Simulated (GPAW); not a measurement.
Records of electronic-structure calculations.

**Work function of Ti2NCl2 MXene monolayer at several levels**

The cell holds 5 atoms: 2 Cl, 2 Ti and 1 N. Its edges and angles: a = 3.211 Å, b = 3.211 Å, c = 19.436 Å, α = 90.0°, β = 90.0°, γ = 120.0°. Vacuum lies along c.

```xyz
5
Lattice="3.2105 0.0000 0.0000 -1.6053 2.7804 0.0000 0.0000 0.0000 19.4364" Properties=species:S:1:pos:R:3
Cl    0.0000    1.8536    7.0000
Ti    1.6053    0.9268    8.6919
N     0.0000    0.0000    9.7182
Ti    0.0000    1.8536   10.7446
Cl    1.6053    0.9268   12.4364
```

* method: GPAW, PAW setups; slab in vacuum (and 2 further levels or steps)
* program: GPAW 26.7.0
* settings of one run: mode pw, cutoff 500 eV, PBE, k mesh (12, 12), fermi-dirac smearing, smearing width 0.05 eV, nbands 160, dipole on, probe 4.8 Å, vac 7 Å
* cost: 10 runs, 24 min in all on 1 thread of Intel Xeon Platinum 8488C (Sapphire Rapids), shared host (the runs of this entry)
* notes: This run has no spin polarisation, although Ti can carry a moment. The cell holds an odd number of electrons, so without spin polarisation it must come out metallic and without a moment, whatever its true state. The layer’s cell and atoms come from the relaxation; spin-orbit coupling and temperature are left out.
* work function, upper and lower face: 4.289 and 4.300 eV
* dipole along the normal: 5.5e-4 e Å

With plane waves and PBE the work function is 4.29 eV on the upper face and 4.30 eV on the lower. Over the sound runs of the table the upper face's work function spans 4.180 (revPBE) to 4.801 eV (vdW-DF2).

[Logs are printed without paths, hosts, clocks, repeated set-up lines and the standing remarks that a program may print on its own settings, such as how far it seeks lower states.]

[Hosts, paths, dates, database ids (printed as entryN), source tags and the programs' standing remarks are cut or masked in the printed files.]
